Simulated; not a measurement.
# How the conductance of NbN/AlN/TiC changes with thickness, part 5 of 6

Aim: the conductance of NbN/AlN/TiC junctions as the barrier thickens. The lower electrode is NbN rock salt(111), the upper one TiC rock salt(111); the barrier is AlN wurtzite(0001) (whole bilayers). In the first transport cell, after relaxation, the nearest pair of electrode and barrier is Nb–N at 2.52 Å, at a slant, at the lower face and C–N at 2.36 Å, along the normal, at the upper one. All share a net of side 3.125 Å, which strains the lower electrode by +0.0 %, the upper one by +2.1 % and the barrier by -0.2 %, against typed lattice constants near PBE's. The first steps treat the bulk electrodes alone.

PBE DFT, plane waves, PAW files (the session's first sound run).

So far, transmission at the Fermi level (a spin, zone mean): step 5 (transmission over a wide range of energy) 0.00125; step 6 (conductance, atomic planes in the barrier 4, gap between the electrodes 6.67 Å) 0.0778; step 7 (conductance, 38 atoms) 0.00142. Also channels of the lower lead: step 5 1.76; step 7 1.81.

## (8) Conductance on a fine mesh, atomic planes in the barrier 12, gap between the electrodes 16.8 Å

Level of this step: PBE DFT, plane waves, PAW files; ballistic transmission by layer matching between semi-infinite leads.

System of this step: NbN/AlN/TiC. The cell holds 42 atoms: 8 Nb, 13 N, 6 Al, 8 C and 7 Ti. Cell: a = 3.125 Å, b = 3.125 Å, c = 65.702 Å, α = 90.0°, β = 90.0°, γ = 120.0°. Regions: left electrode, 15 atoms (8 Nb and 7 N); barrier, 12 atoms (6 N and 6 Al); right electrode, 15 atoms (8 C and 7 Ti). Vacuum lies along c.

Barrier layers are added or taken out in the middle, and the relaxed faces stay.

The input, input.yaml:

```yaml
crystal:
  lattice:
    - [3.125, 0.0, 0.0]
    - [-1.5625, 2.7063293868, 0.0]
    - [0.0, 0.0, 65.7024434528]
  atoms:
    - { symbol: Nb, position: [0.33333333, 0.66666667, 0.1065409387] }
    - { symbol: "N", position: [0.66666667, 0.33333333, 0.1259696527] }
    - { symbol: Nb, position: [0.0, 0.0, 0.1453983667] }
    - { symbol: "N", position: [0.33333333, 0.66666667, 0.1648270808] }
    - { symbol: Nb, position: [0.66666667, 0.33333333, 0.1842557948] }
    - { symbol: "N", position: [0.0, 0.0, 0.2036845088] }
    - { symbol: Nb, position: [0.33333333, 0.66666667, 0.2231132228] }
    - { symbol: "N", position: [0.66666667, 0.33333333, 0.2425419369] }
    - { symbol: Nb, position: [0.0, 0.0, 0.2619706509] }
    - { symbol: "N", position: [0.33333333, 0.66666667, 0.2813993649] }
    - { symbol: Nb, position: [0.66666667, 0.33333333, 0.3008280789] }
    - { symbol: "N", position: [0.0, 0.0, 0.3202567929] }
    - { symbol: Nb, position: [0.33333333, 0.66666667, 0.339685507] }
    - { symbol: "N", position: [0.66666667, 0.33333333, 0.359114221] }
    - { symbol: Nb, position: [0.0, 0.0, 0.3781652492] }
    - { symbol: "N", position: [0.33333333, 0.66666667, 0.4048869859] }
    - { symbol: Al, position: [0.66666667, 0.33333333, 0.4153197047] }
    - { symbol: "N", position: [0.66666667, 0.33333333, 0.4437616846] }
    - { symbol: Al, position: [0.33333333, 0.66666667, 0.4538293909] }
    - { symbol: "N", position: [0.33333333, 0.66666667, 0.4823074238] }
    - { symbol: Al, position: [0.66666667, 0.33333333, 0.4924091288] }
    - { symbol: "N", position: [0.66666667, 0.33333333, 0.5208822521] }
    - { symbol: Al, position: [0.33333333, 0.66666667, 0.5309499584] }
    - { symbol: "N", position: [0.33333333, 0.66666667, 0.5594279913] }
    - { symbol: Al, position: [0.66666667, 0.33333333, 0.5695296963] }
    - { symbol: "N", position: [0.66666667, 0.33333333, 0.5980028196] }
    - { symbol: Al, position: [0.33333333, 0.66666667, 0.6101024032] }
    - { symbol: C, position: [0.66666667, 0.33333333, 0.6338944981] }
    - { symbol: Ti, position: [0.0, 0.0, 0.6488289783] }
    - { symbol: C, position: [0.33333333, 0.66666667, 0.667646677] }
    - { symbol: Ti, position: [0.66666667, 0.33333333, 0.6864643757] }
    - { symbol: C, position: [0.0, 0.0, 0.7052820744] }
    - { symbol: Ti, position: [0.33333333, 0.66666667, 0.7240997731] }
    - { symbol: C, position: [0.66666667, 0.33333333, 0.7429174717] }
    - { symbol: Ti, position: [0.0, 0.0, 0.7617351704] }
    - { symbol: C, position: [0.33333333, 0.66666667, 0.7805528691] }
    - { symbol: Ti, position: [0.66666667, 0.33333333, 0.7993705678] }
    - { symbol: C, position: [0.0, 0.0, 0.8181882665] }
    - { symbol: Ti, position: [0.33333333, 0.66666667, 0.8370059652] }
    - { symbol: C, position: [0.66666667, 0.33333333, 0.8558236639] }
    - { symbol: Ti, position: [0.0, 0.0, 0.8746413626] }
    - { symbol: C, position: [0.33333333, 0.66666667, 0.8934590613] }
kpoints:
  mp_grid: { grid: [12, 12, 1] }
scf:
  occupations: { method: fermi_dirac, width: 0.1 }
  max_iter: 150
hamiltonian:
  xc: pbe
output:
  transmission:
    kmesh: [30, 30]
    e_range: [-0.26, 0.27]
    de: 0.0375
    leads: [[6, 8], [34, 36]]
```

Run with:

```console
$ dft run input.yaml --threads 4 --pin off --max-ram 12288MiB --backend cpu --events-out ev --progress --plain --runs-dir out
```

Numbers of over 12 decimals in the logs are rounded to 6 here.

Log:

```text
[...]
Crystal: 42 atoms, lattice volume = 555.664 Å³
Basis set: ecut = 420 eV, 10815 PW (Γ)
Bands: 194, of which v1, the nominal top of the filled ones, is band 152 counted from 1 (151 counted from 0)
Symmetry: 6 space group operations
[...]
k-points: 19 of 144 (time reversal used)
[...]
channels       : 1.808889e0 a spin
[...]
slowest decay  : 0.0062 /Å at (0.2667, 0.1667)
[...]
filled         : 14.6 meV over the level at which it is neutral
    channels       : 4.233333e-1 a spin
[...]
slowest decay  : 0.0168 /Å at (0.1333, 0.0000)
  junction   : crystal 0 to crystal 1, 17.34 to 49.96 Å
    transmission   : 2.526652e-5 a spin
[...]
resistance     : 3.8175e1 Ω µm² beyond half of each lead's own
[key lines of the parts left out:]
SCF converged after 15 iterations
Free energy (F): -64172.681688 eV
Fermi energy:    11.028221 eV
```

Elapsed: 7.6 min, on 4 threads of Arm Neoverse N1, shared host; peak memory 3.2 GiB; 28 min of CPU time.

One spin. Transmission, zone mean against energy, zero at the Fermi level:

```csv
energy (eV),"transmission, zone mean"
-0.260,3.3e-5
-0.223,1.1e-5
-0.185,1.2e-5
-0.147,6.9e-6
-0.110,8.8e-6
-0.072,1.2e-5
-0.035,2.3e-5
0.003,2.5e-5
0.040,3.4e-5
0.077,7.0e-5
0.115,4.1e-5
0.152,4.6e-5
0.190,5.4e-5
0.228,5.5e-5
0.265,6.0e-5
```

G = 2.6e10 S/m² (1/G = 38.2 Ω µm²), 0.022 times the step before of this kind. The largest error estimate is 70 %, from the leads' potential steps. In the worse lead the potential repeats within 31 meV, which the program flags as too much for a lead, so G carries that doubt.

## (9) Conductance on a fine mesh, atomic planes in the barrier 16, gap between the electrodes 21.87 Å

System of this step: NbN/AlN/TiC. The cell holds 46 atoms: 8 Nb, 15 N, 8 Al, 8 C and 7 Ti. Its edges and angles: a = 3.125 Å, b = 3.125 Å, c = 70.769 Å, α = 90.0°, β = 90.0°, γ = 120.0°. Regions: left electrode, 15 atoms (8 Nb and 7 N); barrier, 16 atoms (8 N and 8 Al); right electrode, 15 atoms (8 C and 7 Ti). Vacuum lies along c.

Barrier layers are added or taken out in the middle, and the relaxed faces stay.

The input, input.yaml:

```yaml
crystal:
  lattice:
    - [3.125, 0.0, 0.0]
    - [-1.5625, 2.7063293868, 0.0]
    - [0.0, 0.0, 70.7694531767]
  atoms:
    - { symbol: Nb, position: [0.33333333, 0.66666667, 0.0989127326] }
    - { symbol: "N", position: [0.66666667, 0.33333333, 0.1169503735] }
    - { symbol: Nb, position: [0.0, 0.0, 0.1349880145] }
    - { symbol: "N", position: [0.33333333, 0.66666667, 0.1530256554] }
    - { symbol: Nb, position: [0.66666667, 0.33333333, 0.1710632963] }
    - { symbol: "N", position: [0.0, 0.0, 0.1891009372] }
    - { symbol: Nb, position: [0.33333333, 0.66666667, 0.2071385781] }
    - { symbol: "N", position: [0.66666667, 0.33333333, 0.2251762191] }
    - { symbol: Nb, position: [0.0, 0.0, 0.24321386] }
    - { symbol: "N", position: [0.33333333, 0.66666667, 0.2612515009] }
    - { symbol: Nb, position: [0.66666667, 0.33333333, 0.2792891418] }
    - { symbol: "N", position: [0.0, 0.0, 0.2973267827] }
    - { symbol: Nb, position: [0.33333333, 0.66666667, 0.3153644237] }
    - { symbol: "N", position: [0.66666667, 0.33333333, 0.3334020646] }
    - { symbol: Nb, position: [0.0, 0.0, 0.3510890615] }
    - { symbol: "N", position: [0.33333333, 0.66666667, 0.3758975532] }
    - { symbol: Al, position: [0.66666667, 0.33333333, 0.3855833017] }
    - { symbol: "N", position: [0.66666667, 0.33333333, 0.4119888693] }
    - { symbol: Al, position: [0.33333333, 0.66666667, 0.4213357396] }
    - { symbol: "N", position: [0.33333333, 0.66666667, 0.4477747787] }
    - { symbol: Al, position: [0.66666667, 0.33333333, 0.4571532136] }
    - { symbol: "N", position: [0.66666667, 0.33333333, 0.4835876947] }
    - { symbol: Al, position: [0.33333333, 0.66666667, 0.492934565] }
    - { symbol: "N", position: [0.33333333, 0.66666667, 0.5193736042] }
    - { symbol: Al, position: [0.66666667, 0.33333333, 0.528752039] }
    - { symbol: "N", position: [0.66666667, 0.33333333, 0.5551865201] }
    - { symbol: Al, position: [0.33333333, 0.66666667, 0.5645333905] }
    - { symbol: "N", position: [0.33333333, 0.66666667, 0.5909724296] }
    - { symbol: Al, position: [0.66666667, 0.33333333, 0.6003508644] }
    - { symbol: "N", position: [0.66666667, 0.33333333, 0.6267853455] }
    - { symbol: Al, position: [0.33333333, 0.66666667, 0.6380186132] }
    - { symbol: C, position: [0.66666667, 0.33333333, 0.660107222] }
    - { symbol: Ti, position: [0.0, 0.0, 0.673972411] }
    - { symbol: C, position: [0.33333333, 0.66666667, 0.6914427845] }
    - { symbol: Ti, position: [0.66666667, 0.33333333, 0.7089131581] }
    - { symbol: C, position: [0.0, 0.0, 0.7263835317] }
    - { symbol: Ti, position: [0.33333333, 0.66666667, 0.7438539052] }
    - { symbol: C, position: [0.66666667, 0.33333333, 0.7613242788] }
    - { symbol: Ti, position: [0.0, 0.0, 0.7787946524] }
    - { symbol: C, position: [0.33333333, 0.66666667, 0.796265026] }
    - { symbol: Ti, position: [0.66666667, 0.33333333, 0.8137353995] }
    - { symbol: C, position: [0.0, 0.0, 0.8312057731] }
    - { symbol: Ti, position: [0.33333333, 0.66666667, 0.8486761467] }
    - { symbol: C, position: [0.66666667, 0.33333333, 0.8661465202] }
    - { symbol: Ti, position: [0.0, 0.0, 0.8836168938] }
    - { symbol: C, position: [0.33333333, 0.66666667, 0.9010872674] }
kpoints:
  mp_grid: { grid: [12, 12, 1] }
scf:
  occupations: { method: fermi_dirac, width: 0.1 }
  max_iter: 150
hamiltonian:
  xc: pbe
output:
  transmission:
    kmesh: [30, 30]
    e_range: [-0.26, 0.27]
    de: 0.0375
    leads: [[6, 8], [38, 40]]
```

Log:

```text
[...]
Crystal: 46 atoms, lattice volume = 598.517 Å³
Basis set: ecut = 420 eV, 11625 PW (Γ)
Bands: 206, of which v1, the nominal top of the filled ones, is band 160 counted from 1 (159 counted from 0)
Symmetry: 6 space group operations
[...]
k-points: 19 of 144 (time reversal used)
[...]
channels       : 1.808889e0 a spin
[...]
slowest decay  : 0.0062 /Å at (0.2667, 0.1667)
[...]
filled         : 14.9 meV over the level at which it is neutral
    channels       : 4.233333e-1 a spin
[...]
slowest decay  : 0.0170 /Å at (0.1333, 0.0000)
  junction   : crystal 0 to crystal 1, 17.34 to 55.03 Å
    transmission   : 4.051631e-7 a spin
[...]
resistance     : 2.1743e3 Ω µm² beyond half of each lead's own
[key lines of the parts left out:]
SCF converged after 15 iterations
Free energy (F): -66021.138904 eV
Fermi energy:    10.899916 eV
```

The job ended after 8.8 min (4 threads; peak memory 3.6 GiB; 33 min of CPU time).

G = 4.6e8 S/m² (1/G = 2174 Ω µm²), 0.018 times the step before of this kind. The largest error estimate is 93 %, from the leads' potential steps. In the worse lead the potential repeats within 31 meV, which the program flags as too much for a lead, so G carries that doubt.

## (10) The series together

Times are for 4 threads of Arm Neoverse N1, shared host. The runs compared:

```csv
no.,gap between the electrodes (Å),junction conductance (S/m²),resistance-area product beyond the leads (Ω um²),time,memory (GiB)
1,6.67,6.48e13,0.01379,5.5 min,2.5
2,11.73,1.22e12,0.8195,6.9 min,2.9
3,16.8,2.62e10,38.17,7.6 min,3.2
4,21.87,4.60e8,2174,8.8 min,3.6
```

The runs together. Table of transmission, zone mean by energy, zero at the Fermi level:

```csv
energy (eV),6.67,11.73,16.8,21.87
-0.260,0.0294,7.3e-4,3.3e-5,4.4e-7
-0.223,0.0405,6.1e-4,1.1e-5,1.4e-7
-0.185,0.0372,7.7e-4,1.2e-5,1.2e-7
-0.147,0.0474,5.3e-4,6.9e-6,1.1e-7
-0.110,0.0489,5.7e-4,8.8e-6,1.3e-7
-0.072,0.0505,6.8e-4,1.2e-5,1.7e-7
-0.035,0.0690,0.00128,2.3e-5,3.3e-7
0.003,0.0778,0.00142,2.5e-5,4.1e-7
0.040,0.0743,0.00132,3.4e-5,7.7e-7
0.077,0.0783,0.00154,7.0e-5,4.7e-6
0.115,0.0909,0.00624,4.1e-5,6.8e-7
0.152,0.0935,0.00182,4.6e-5,7.6e-7
0.190,0.112,0.00226,5.4e-5,7.6e-7
0.228,0.107,0.00214,5.5e-5,8.7e-7
0.265,0.112,0.00229,6.0e-5,1.1e-6
```

## (11) Fit against thickness

This step: Fit of the logarithm of the conductance against the barrier's thickness, from PBE DFT, plane waves, PAW files.

No new run: the logarithm is fitted against the thickness.

This step gave:

- decay constant of the conductance: 0.78 Å⁻¹
- r.m.s. misfit of ln G: 0.04

From the end points alone, β = ln(6.48e+13 / 4.6e+08) / 15.20 Å = 11.86 / 15.20 Å = 0.78 Å⁻¹. One end point carries an error estimate of 93 %; a factor of 1.9 on it would move β by 0.04 Å⁻¹.

## (12) A check of the settings, 38 atoms

This step: PBE DFT, plane waves, PAW files; ballistic transmission by layer matching between semi-infinite leads; changed: output.transmission.leads = [[0, 41]].

System of this step: NbN/AlN/TiC. The cell holds 38 atoms: 8 Nb, 11 N, 4 Al, 8 C and 7 Ti. Cell: a = 3.125 Å, b = 3.125 Å, c = 60.635 Å, α = 90.0°, β = 90.0°, γ = 120.0°. Regions: left electrode, 15 atoms (8 Nb and 7 N); barrier, 8 atoms (4 N and 4 Al); right electrode, 15 atoms (8 C and 7 Ti). Vacuum lies along c.

The setting was drawn as a possible misstep, on purpose. Where the input is shown as a difference, that is against the step before, not the twin.

The input, input.yaml:

```yaml
crystal:
  lattice:
    - [3.125, 0.0, 0.0]
    - [-1.5625, 2.7063293868, 0.0]
    - [0.0, 0.0, 60.6354337289]
  atoms:
    - { symbol: Nb, position: [0.33333333, 0.66666667, 0.1154440493] }
    - { symbol: "N", position: [0.66666667, 0.33333333, 0.1364963269] }
    - { symbol: Nb, position: [0.0, 0.0, 0.1575486045] }
    - { symbol: "N", position: [0.33333333, 0.66666667, 0.1786008821] }
    - { symbol: Nb, position: [0.66666667, 0.33333333, 0.1996531598] }
    - { symbol: "N", position: [0.0, 0.0, 0.2207054374] }
    - { symbol: Nb, position: [0.33333333, 0.66666667, 0.241757715] }
    - { symbol: "N", position: [0.66666667, 0.33333333, 0.2628099926] }
    - { symbol: Nb, position: [0.0, 0.0, 0.2838622702] }
    - { symbol: "N", position: [0.33333333, 0.66666667, 0.3049145479] }
    - { symbol: Nb, position: [0.66666667, 0.33333333, 0.3259668255] }
    - { symbol: "N", position: [0.0, 0.0, 0.3470191031] }
    - { symbol: Nb, position: [0.33333333, 0.66666667, 0.3680713807] }
    - { symbol: "N", position: [0.66666667, 0.33333333, 0.3891236583] }
    - { symbol: Nb, position: [0.0, 0.0, 0.4097666888] }
    - { symbol: "N", position: [0.33333333, 0.66666667, 0.4387214316] }
    - { symbol: Al, position: [0.66666667, 0.33333333, 0.4500259623] }
    - { symbol: "N", position: [0.66666667, 0.33333333, 0.4808447008] }
    - { symbol: Al, position: [0.33333333, 0.66666667, 0.4917537166] }
    - { symbol: "N", position: [0.33333333, 0.66666667, 0.5226115208] }
    - { symbol: Al, position: [0.66666667, 0.33333333, 0.5335573765] }
    - { symbol: "N", position: [0.66666667, 0.33333333, 0.5644098609] }
    - { symbol: Al, position: [0.33333333, 0.66666667, 0.5775205481] }
    - { symbol: C, position: [0.66666667, 0.33333333, 0.6033008332] }
    - { symbol: Ti, position: [0.0, 0.0, 0.6194833156] }
    - { symbol: C, position: [0.33333333, 0.66666667, 0.6398735183] }
    - { symbol: Ti, position: [0.66666667, 0.33333333, 0.660263721] }
    - { symbol: C, position: [0.0, 0.0, 0.6806539237] }
    - { symbol: Ti, position: [0.33333333, 0.66666667, 0.7010441264] }
    - { symbol: C, position: [0.66666667, 0.33333333, 0.7214343291] }
    - { symbol: Ti, position: [0.0, 0.0, 0.7418245318] }
    - { symbol: C, position: [0.33333333, 0.66666667, 0.7622147345] }
    - { symbol: Ti, position: [0.66666667, 0.33333333, 0.7826049372] }
    - { symbol: C, position: [0.0, 0.0, 0.8029951399] }
    - { symbol: Ti, position: [0.33333333, 0.66666667, 0.8233853426] }
    - { symbol: C, position: [0.66666667, 0.33333333, 0.8437755453] }
    - { symbol: Ti, position: [0.0, 0.0, 0.864165748] }
    - { symbol: C, position: [0.33333333, 0.66666667, 0.8845559507] }
kpoints:
  mp_grid: { grid: [12, 12, 1] }
scf:
  occupations: { method: fermi_dirac, width: 0.1 }
  max_iter: 150
hamiltonian:
  xc: pbe
output:
  transmission: { kmesh: [12, 12], e_range: [-3, 3], de: 0.1, leads: [[0, 41]] }
  dos: { projected: true, e_range: [-6, 5], de: 0.05 }
  write_potential: true
  write_density: true
  volumetric_format: npy
```

Log:

```text
Error: inconsistent input (output.transmission.leads, crystal): the lead [0, 41] names a site that the cell does not have: it has 38, counted from 0.
List the leads and leave barriers out. Name each by two sites of one ion a step apart, counted from 0. A search, which can't tell a lead from a barrier or a film with its gap, finds:
  [5, 7]  Nb1N1, period 2.5530 Å from a height of 14.53 Å
  [30, 32]  Ti1C1, period 2.4727 Å from a height of 44.89 Å
```

The job ended after 0.09 s (4 threads; peak memory 0.1 GiB).

The input was rejected at the start.

The program's message: “Error: inconsistent input (output.transmission.leads, crystal): the lead [0, 41] names a site that the cell does not have: it has 38, counted from 0.”

The change that led to it: output.transmission.leads = [[0, 41]].

[end of part 5 of 6]

[Logs are printed without paths, hosts, clocks, repeated set-up lines and the standing remarks that a program may print on its own settings, such as how far it seeks lower states.]

[Hosts, paths, dates, database ids (printed as entryN), source tags and the programs' standing remarks are cut or masked in the printed files.]
